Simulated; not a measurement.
**Grüneisen parameters and expansion of Mg3SiO (hypothetical, Pm-3m)**

Aim: how the vibrations of Mg3SiO (hypothetical) shift with volume, and the expansion that follows. The crystal structure is hypothetical: it was made by swapping elements on a known structure type.

Method: DFT PBEsol, scalar-relativistic, plane waves, PAW.

## 1. The starting structure

Symmetry: Pm-3m, No. 221, cubic system. The conventional cell has a = 4.062 Å, b = 4.062 Å, c = 4.062 Å, α = 90.00°, β = 90.00°, γ = 90.00°. Nearest to Mg lie 2 O at 2.03 Å and 8 Mg at 2.87 Å and 4 Si at 2.87 Å. Si has 12 Mg at 2.87 Å nearest. Nearest to O lie 6 Mg at 2.03 Å. Farther neighbours and most contacts between anions are not listed.

Structure file:

```cif
data_structure
_symmetry_space_group_name_H-M 'P 1'
_symmetry_Int_Tables_number 1
_cell_length_a 4.0620
_cell_length_b 4.0620
_cell_length_c 4.0620
_cell_angle_alpha 90.000
_cell_angle_beta 90.000
_cell_angle_gamma 90.000
_cell_volume 67.02
loop_
_atom_site_label
_atom_site_type_symbol
_atom_site_fract_x
_atom_site_fract_y
_atom_site_fract_z
_atom_site_occupancy
Mg1 Mg 0.00000 0.50000 0.50000 1
Mg2 Mg 0.50000 0.00000 0.50000 1
Mg3 Mg 0.50000 0.50000 0.00000 1
Si4 Si 0.00000 0.00000 0.00000 1
O5 O 0.50000 0.50000 0.50000 1
```

## 2. A first coarse run

Before spending time, one coarse run tells the gap and the pressure of the starting cell.

input.yaml

```yaml
crystal:
  lattice:
    - [4.06196, 0.0, 0.0]
    - [0.0, 4.06196, 0.0]
    - [0.0, 0.0, 4.06196]
  atoms:
    - { symbol: Mg, position: [0.0, 0.5, 0.5] }
    - { symbol: Mg, position: [0.5, 0.0, 0.5] }
    - { symbol: Mg, position: [0.5, 0.5, 0.0] }
    - { symbol: Si, position: [0.0, 0.0, 0.0] }
    - { symbol: O, position: [0.5, 0.5, 0.5] }
kpoints:
  mp_grid: { grid: [4, 4, 4] }
hamiltonian:
  xc: pbesol
scf:
  occupations: { method: gaussian, width: 0.1 }
output:
  forces: true
  stress: true
  eigenvalues: true
```

On the command line:

```
$ dft run input.yaml --threads 4 --pin off --max-ram 16384MiB --backend cpu --events-out ev --progress --plain --runs-dir out
```

Numbers of over 12 decimals in the logs are rounded to 6 here.

The program printed:

```text
Engine: dft, aarch64-unknown-linux-gnu
Pseudopotentials: kind: paw
Pseudopotential: Mg, paw, valence charge 10, recommended cutoff 420 eV (normal), Mg.paw
Pseudopotential: Si, paw, valence charge 4, recommended cutoff 420 eV (normal), Si.paw
Pseudopotential: O, paw, valence charge 6, recommended cutoff 420 eV (normal), O.paw
Functional definition: PBEsol
  exchange = pbesol_x
  correlation = pbesol_c
Crystal: 5 atoms, lattice volume = 67.020 Å³
Basis set: ecut = 420 eV, 1357 PW (Γ), exchange–correlation on 60×60×60 points (8 copies of the dense FFT grid, shifted against one another)
Bands: 25, of which v1, the nominal top of the filled ones, is band 20 counted from 1 (19 counted from 0)
Symmetry: 48 space group operations
Space group: Pm-3m (ITA 221), of the structure as read, at distance tolerance 4.1e-5 Å
k-points: 10 of 64
Non-local potential: Mg, projectors of the file, l = 0: 3, l = 1: 2, l = 2: 1
Non-local potential: Si, projectors of the file, l = 0: 2, l = 1: 2, l = 2: 2
Non-local potential: O, projectors of the file, l = 0: 2, l = 1: 2, l = 2: 1
PAW form: soft (Blöchl's): semilocal exchange-correlation on the pseudo side does not see the compensation charge
PAW frozen core: Mg, regenerated for the run's functional, and the local potential with it (the file was generated under x = pbe(κ = 0.804, μ = 0.219515), c = pbe(β = 0.066725))
PAW frozen core: Si, regenerated for the run's functional, and the local potential with it (the file was generated under x = pbe(κ = 0.804, μ = 0.219515), c = pbe(β = 0.066725))
PAW frozen core: O, regenerated for the run's functional, and the local potential with it (the file was generated under x = pbe(κ = 0.804, μ = 0.219515), c = pbe(β = 0.066725))
PAW one-centre angular grid: Mg, 110 points (default); XC on 64 Gauss nodes
PAW one-centre angular grid: Si, 110 points (default); XC on 64 Gauss nodes
PAW one-centre angular grid: O, 110 points (default); XC on 64 Gauss nodes
Initial density: superposition of atomic densities (neutral atoms: chi_scale 0, normalization atom), corrected by the library's trained network
Initial wavefunctions: pseudopotential atomic-orbital guess
Functional: x = pbesol(κ = 0.804, μ = 0.123457), c = pbesol(β = 0.046)
SCF iter   1: F=—  HF=-6920.863148 eV  |F-HF|=—  |Δ(HF+E_count)|=         —  Δρ=1.02e-2  dr2=6.90e-2  ethr=1.77e-3  ⟨swp⟩=5.6  Hψ=1113  notcnv=0
preconditioner: auto → Resta (q_TF=auto, 2.503 Å⁻¹)  ε∞=4.8  [insulator: Δε(μ)=0.384 eV  Ē_g=8.676 eV  σ=0.100 eV  W_gap=0.99  n_scr=18 (ndim 8)  ℏωp=17.0 eV  f_vac=0.000  D(μ)=0.03/eV (n_scr^D=0)  ε∞_Penn≈4.8]
SCF iter   2: F=—  HF=-6920.844588 eV  |F-HF|=—  |Δ(HF+E_count)|=   1.86e-2  Δρ=2.80e-3  dr2=2.37e-3  ethr=1.73e-4  ⟨swp⟩=2.0  Hψ=441  notcnv=0  defer=4
SCF iter   3: F=—  HF=-6920.843896 eV  |F-HF|=—  |Δ(HF+E_count)|=   6.92e-4  Δρ=9.92e-4  dr2=6.27e-4  ethr=5.91e-6  ⟨swp⟩=2.0  Hψ=300  notcnv=0  defer=4
SCF iter   4: F=—  HF=-6920.843689 eV  |F-HF|=—  |Δ(HF+E_count)|=   2.06e-4  Δρ=2.72e-4  dr2=5.47e-5  ethr=1.57e-6  ⟨swp⟩=2.3  Hψ=312  notcnv=0  defer=4
SCF iter   5: F=—  HF=-6920.843462 eV  |F-HF|=—  |Δ(HF+E_count)|=   2.27e-4  Δρ=3.99e-5  dr2=9.87e-7  ethr=1.37e-7  ⟨swp⟩=2.0  Hψ=308  notcnv=0  defer=4
SCF iter   6: F=-6920.843462 eV  HF=-6920.843462 eV  |F-HF|=2.81e-9  |Δ(HF+E_count)|=   1.08e-7  Δρ=4.02e-6  dr2=7.63e-9  ethr=2.50e-10  ⟨swp⟩=8.3  Hψ=1117  notcnv=0
SCF 1 converged in 6 iterations: F = -6920.843462 eV  dr2 = 7.63e-9
  greatest PAW one-centre occupation: 1.000 electrons in one spin orbital (limit 2), on the Mg atom at site 2 (counted from 0), in its partial waves of l = 0
SCF converged after 6 iterations
Free energy (F): -6920.843462 eV
Harris-Foulkes:  -6920.843462 eV  (|F-HF|=2.81e-9)
Internal energy: -6920.843427 eV  (E = F + TS)
E sigma→0 (E₀):  -6920.843445 eV
Entropy (-TS):   -0.000035 eV (-0.007 meV/atom)
Fermi energy:    9.827762 eV
--- Per-component energies (eV) ---
  E_band       = -945.054651
  E_kinetic    = 453.128752
  E_local      = -5127.527493  (includes V_loc(G=0)·N_el)
  E_nonlocal   = 362.033471
  E_hartree    = 1870.831358
  E_xc         = -218.888659
  E_vxc        = -259.036557  (∫ρ·V_xc dr)
  E_paw        = -1493.661207  (= ΣΔE_a)
  E_vpaw       = -115.317533  (= ΣTr[D̂ρ^β])
  E_aug_tail   = 0.002461  (compensation charges beyond the density's cutoff)
  E_ewald      = -2767.005545
  E_core_change = 0.243435  (= ΣΔE_core)
  E_smearing   = -0.000035  (= −TS)
  E_closure    = -0.000000  (closes the sum)
  Σ components = -6920.843462   (vs F -6920.843462, Δ=0.00e0)
--- Forces (eV/Å), atoms counted from 1 ---
  atom   1  Mg     0.00000000    -0.00000000     0.00000000
  atom   2  Mg     0.00000000    -0.00000000     0.00000000
  atom   3  Mg     0.00000000    -0.00000000     0.00000000
  atom   4  Si    -0.00000000     0.00000000     0.00000000
  atom   5  O      0.00000000    -0.00000000    -0.00000000
  max |Σ_I F_I| component: 7.46e-29 eV/Å
--- Stress (GPa, compression-positive) ---
        9.871467       0.000000       0.000000
        0.000000       9.871467       0.000000
       -0.000000       0.000000       9.871467
  P = ⅓ Tr σ = 9.8715 GPa (98.715 kbar)
--- Band table (eV; the first three rows and the last of 10) ---
  k-point 0: bands = [... 16 lower, 3.1608, 9.3857, 9.3857, 9.3857, 10.3816, 10.3816, 12.5194, 15.5917, ... 1 higher]
  k-point 1: bands = [... 16 lower, 3.3201, 6.8129, 9.2407, 9.2407, 10.8089, 12.1714, 14.5334, 14.5334, ... 1 higher]
  k-point 2: bands = [... 16 lower, 4.2147, 4.7755, 9.0739, 9.0739, 11.4362, 13.4944, 14.0156, 14.0156, ... 1 higher]
  k-point 9: bands = [... 16 lower, 3.2934, 6.0738, 6.0738, 6.0738, 11.7522, 11.7522, 11.7522, 14.9754, ... 1 higher]
```

The job ended after 1 s (4 threads of Arm Neoverse V1, shared host; peak memory 0.3 GiB).

A gap read on the k-mesh alone can miss the band edges.

Numbers from this step:

```
pressure          : 9.871 GPa
volume per atom   : 13.40 Å³
gap on the k-mesh : 0.4478 eV
```

The start is under 9.9 GPa at this level and looks like an insulator or semiconductor on this mesh.

## 3. A loose first relaxation

The start is far from rest, so a relaxation with loose thresholds first brings it near the minimum.

input.yaml: that of step 2 with these lines changed.

```diff
@@ -12,3 +12,3 @@
 kpoints:
-  mp_grid: { grid: [4, 4, 4] }
+  mp_grid: { grid: [6, 6, 6] }
 hamiltonian:
@@ -21 +21,6 @@
   eigenvalues: true
+relax:
+  adjacent_minimum: "off"
+  f_tol: 0.05
+  max_steps: 80
+  cell: { stress_tol: 0.5 }
```

The program printed:

```text
[...]
Crystal: 5 atoms, lattice volume = 67.020 Å³
Basis set: ecut = 420 eV, 1357 PW (Γ), exchange–correlation on 60×60×60 points (8 copies of the dense FFT grid, shifted against one another)
Bands: 25, of which v1, the nominal top of the filled ones, is band 20 counted from 1 (19 counted from 0)
Symmetry: 48 space group operations
[...]
k-points: 20 of 216
[...]
SCF iter   1: F=—  HF=-6920.972045 eV  |F-HF|=—  |Δ(HF+E_count)|=         —  Δρ=1.05e-2  dr2=7.87e-2  ethr=1.77e-3  ⟨swp⟩=5.5  Hψ=2236  notcnv=0
[...]
SCF iter   7: F=-6920.949367 eV  HF=-6920.949367 eV  |F-HF|=1.46e-11  |Δ(HF+E_count)|=   3.25e-9  Δρ=6.56e-7  dr2=1.72e-10  ethr=4.52e-11  ⟨swp⟩=2.0  Hψ=1584  notcnv=0
SCF 1 converged in 7 iterations: F = -6920.949367 eV  dr2 = 1.72e-10
[...]
relax step   1: F+E_penalty+E_count = -6920.94936716 eV  Δ(F+E_penalty+E_count) = +0.000e0 eV  max|allowed force component| = 3.635e-29 eV/Å  Δτ_max = 0.0000 Å  P = +9.468 GPa  Ω = 67.020 Å³  (7 SCF iters, dr2 threshold 1.00e-7 eV, accepted)
Crystal: 5 atoms, lattice volume = 70.702 Å³
[...]
iter 1 solved again at ethr=1.52e-5 eV; its pass at ethr=3.10e-3 eV (dr2=6.08e-3 eV) is discarded
[...]
SCF iter   6: F=-6921.090503 eV  HF=-6921.090503 eV  |F-HF|=8.24e-9  |Δ(HF+E_count)|=   4.23e-7  Δρ=8.02e-6  dr2=3.94e-8  ethr=1.25e-9  ⟨swp⟩=5.5  Hψ=2019  notcnv=0
SCF 2 converged in 6 iterations: F = -6921.090503 eV  dr2 = 3.94e-8
[...]
relax step   2: F+E_penalty+E_count = -6921.09050262 eV  Δ(F+E_penalty+E_count) = -1.411e-1 eV  max|allowed force component| = 5.325e-30 eV/Å  Δτ_max = 0.0000 Å  P = +3.444 GPa  Ω = 70.702 Å³  energy of the carried Pulay correction = -4.281e-3 eV  (6 SCF iters, dr2 threshold 5.00e-7 eV, accepted)
Crystal: 5 atoms, lattice volume = 72.993 Å³
Basis set: ecut = 420 eV, 1365 PW (Γ), exchange–correlation on 60×60×60 points (8 copies of the dense FFT grid, shifted against one another)
[...]
SCF iter   6: F=-6921.114828 eV  HF=-6921.114828 eV  |F-HF|=1.53e-7  |Δ(HF+E_count)|=   1.21e-6  Δρ=1.21e-5  dr2=2.27e-7  ethr=1.25e-9  ⟨swp⟩=3.5  Hψ=2142  notcnv=0
SCF 3 converged in 6 iterations: F = -6921.114828 eV  dr2 = 2.27e-7
[...]
relax step   3: F+E_penalty+E_count = -6921.11482785 eV  Δ(F+E_penalty+E_count) = -2.433e-2 eV  max|allowed force component| = 3.279e-29 eV/Å  Δτ_max = 0.0000 Å  P = +0.393 GPa  Ω = 72.993 Å³  energy of the carried Pulay correction = -6.832e-3 eV  (6 SCF iters, dr2 threshold 5.00e-7 eV, accepted)
[...]
relax step   4: F+E_penalty+E_count = -6921.12578841 eV  Δ(F+E_penalty+E_count) = -1.096e-2 eV  max|allowed force component| = 6.132e-29 eV/Å  Δτ_max = 0.0000 Å  P = +0.631 GPa  Ω = 72.993 Å³  stress off target by 6.31e-1 GPa  SCF on the basis re-selected at this cell (its energy is not comparable with the rows above)  (5 SCF iters)
[...]
relax step   5: F+E_penalty+E_count = -6921.12628841 eV  Δ(F+E_penalty+E_count) = -5.000e-4 eV  max|allowed force component| = 6.705e-30 eV/Å  Δτ_max = 0.0000 Å  P = +0.056 GPa  Ω = 73.485 Å³  energy of the carried Pulay correction = -5.481e-4 eV  (5 SCF iters, dr2 threshold 5.00e-7 eV, accepted)
[...]
SCF iter   3: F=-6921.126678 eV  HF=-6921.126678 eV  |F-HF|=1.11e-9  |Δ(HF+E_count)|=   1.55e-8  Δρ=2.73e-6  dr2=3.41e-9  ethr=1.25e-11  ⟨swp⟩=3.5  Hψ=2090  notcnv=0
SCF 6 converged in 3 iterations: F = -6921.126678 eV  dr2 = 3.41e-9
relax step   6: F+E_penalty+E_count = -6921.12667814 eV  Δ(F+E_penalty+E_count) = -3.897e-4 eV  max|allowed force component| = 1.603e-29 eV/Å  Δτ_max = 0.0000 Å  P = +0.059 GPa  Ω = 73.485 Å³  stress off target by 5.94e-2 GPa  SCF on the basis re-selected at this cell (its energy is not comparable with the rows above)  (3 SCF iters)
[...]
SCF converged after 3 iterations
Free energy (F): -6921.126678 eV
[...]
Internal energy: -6921.123461 eV  (E = F + TS)
E sigma→0 (E₀):  -6921.125069 eV
Entropy (-TS):   -0.003218 eV (-0.644 meV/atom)
Fermi energy:    8.759387 eV
[...]
--- Stress (GPa, compression-positive) ---
        0.059378       0.000000      -0.000000
        0.000000       0.059378      -0.000000
       -0.000000      -0.000000       0.059378
  P = ⅓ Tr σ = 0.0594 GPa (0.594 kbar)
--- Band table (eV; the first three rows and the last of 20) ---
  k-point 0: bands = [... 16 lower, 2.4696, 8.3175, 8.3175, 8.3175, 9.3530, 9.3530, 10.6091, 14.4690, ... 1 higher]
  k-point 1: bands = [... 16 lower, 2.5046, 6.7444, 8.2679, 8.2679, 9.5501, 10.2693, 12.0074, 13.7284, ... 1 higher]
  k-point 2: bands = [... 16 lower, 2.7856, 5.0271, 8.1539, 8.1539, 10.0644, 11.2253, 12.9709, 12.9709, ... 1 higher]
  k-point 19: bands = [... 16 lower, 2.3365, 5.2896, 5.2896, 5.2896, 10.4948, 10.4948, 10.4948, 13.3166, ... 1 higher]
--- Relaxed structure (4 steps of the walk, 4 accepted, 2 SCFs on fresh bases) ---
  F+E_penalty+E_count = -6921.12667814 eV   max|allowed force component| = 1.603e-29 eV/Å   (the final SCF, on the basis selected at the relaxed cell)
  cell:  # Å, volume = 73.4850 Å³
    - [4.188574, 0, 0]
    - [0, 4.188574, 0.0]
    - [0, 0.0, 4.188574]
  atoms:
    - { symbol: Mg, position: [0, 0.5, 0.5] }
    - { symbol: Mg, position: [0.5, 0, 0.5] }
    - { symbol: Mg, position: [0.5, 0.5, 0] }
    - { symbol: Si, position: [0, 0, 0] }
    - { symbol: O, position: [0.5, 0.5, 0.5] }
```

Run time: 4.4 s. Hardware: 4 threads; peak memory 0.36 GiB.

The steps of the relaxation:

```tsv
step	energy less that of the first step (eV)	largest force component (eV/Å)	pressure (GPa)	volume (Å³)
1	0.0000	0.0000	9.47	67.02
2	-0.1411	0.0000	3.44	70.70
3	-0.1655	0.0000	0.39	72.99
4*	-0.1764	0.0000	0.63	72.99
5	-0.1769	0.0000	0.06	73.48
6*	-0.1773	0.0000	0.06	73.48
```

Relaxation steps marked * repeat the geometry before them on a plane-wave basis chosen anew for their cell, so energy and pressure can jump there.

The run keeps the 48 symmetry operations that it works with, so distortions that break them were not tested.

```tsv
conventional cell, symmetrised	before	after	change
a (Å)	4.062	4.189	+3.1 %
b (Å)	4.062	4.189	+3.1 %
c (Å)	4.062	4.189	+3.1 %
volume (Å³/atom)	13.40	14.70	+9.6 %
```

Numbers from this step:

```
pressure          : 0.05938 GPa
volume per atom   : 14.70 Å³
gap on the k-mesh : 0.1101 eV
```

The relaxation ends with a pressure of 0.06 GPa.

## 4. Relaxation

Phonons are second derivatives about a minimum, so cell and atoms are relaxed first, inside the symmetry of the start.

input.yaml

```yaml
crystal:
  lattice:
    - [4.1885741001, 0.0, 0.0]
    - [0.0, 4.1885741001, 0.0]
    - [0.0, 0.0, 4.1885741001]
  atoms:
    - { symbol: Mg, position: [0.0, 0.5, 0.5] }
    - { symbol: Mg, position: [0.5, 0.0, 0.5] }
    - { symbol: Mg, position: [0.5, 0.5, 0.0] }
    - { symbol: Si, position: [0.0, 0.0, 0.0] }
    - { symbol: O, position: [0.5, 0.5, 0.5] }
kpoints:
  mp_grid: { grid: [8, 8, 8] }
hamiltonian:
  xc: pbesol
scf:
  occupations: { method: gaussian, width: 0.01 }
output:
  forces: true
  stress: true
  eigenvalues: true
relax:
  adjacent_minimum: "off"
  f_tol: 0.005
  max_steps: 80
  cell: { stress_tol: 0.05 }
```

The program printed:

```text
[...]
Crystal: 5 atoms, lattice volume = 73.485 Å³
Basis set: ecut = 420 eV, 1365 PW (Γ), exchange–correlation on 60×60×60 points (8 copies of the dense FFT grid, shifted against one another)
Bands: 25, of which v1, the nominal top of the filled ones, is band 20 counted from 1 (19 counted from 0)
Symmetry: 48 space group operations
[...]
k-points: 35 of 512
[...]
cell:  # Å, volume = 73.4850 Å³
    - [4.1885741001, 0.0, 0.0]
    - [0.0, 4.1885741001, 0.0]
    - [0.0, 0.0, 4.1885741001]
  atoms:
    - { symbol: Mg, position: [0.0, 0.500000, 0.500000] }
    - { symbol: Mg, position: [0.500000, 0.0, 0.500000] }
    - { symbol: Mg, position: [0.500000, 0.500000, 0.0] }
    - { symbol: Si, position: [0.0, 0.0, 0.0] }
    - { symbol: O, position: [0.500000, 0.500000, 0.500000] }
[key lines of the parts left out:]
SCF converged after 5 iterations
Free energy (F): -6921.143066 eV
Fermi energy:    8.802043 eV
P = ⅓ Tr σ = 0.0302 GPa (0.302 kbar)
```

Run time: 2.3 s. Hardware: 4 threads; peak memory 0.39 GiB.

Little changed from the start: no atom moved by 0.005 Å and no cell edge by 0.1 %.

Numbers from this step:

- pressure: 0.03018 GPa
- gap on the k-mesh: 0 eV

(Part 1 of 4 ends here.)

[Logs are printed without paths, hosts, clocks, repeated set-up lines and the standing remarks that a program may print on its own settings, such as how far it seeks lower states.]

[Hosts, paths, dates, database ids (printed as entryN), source tags and the programs' standing remarks are cut or masked in the printed files.]

[A step with changed settings may run another functional than the one named; its input shows which.]

[Of the runs on displaced cells, only some may be shown.]
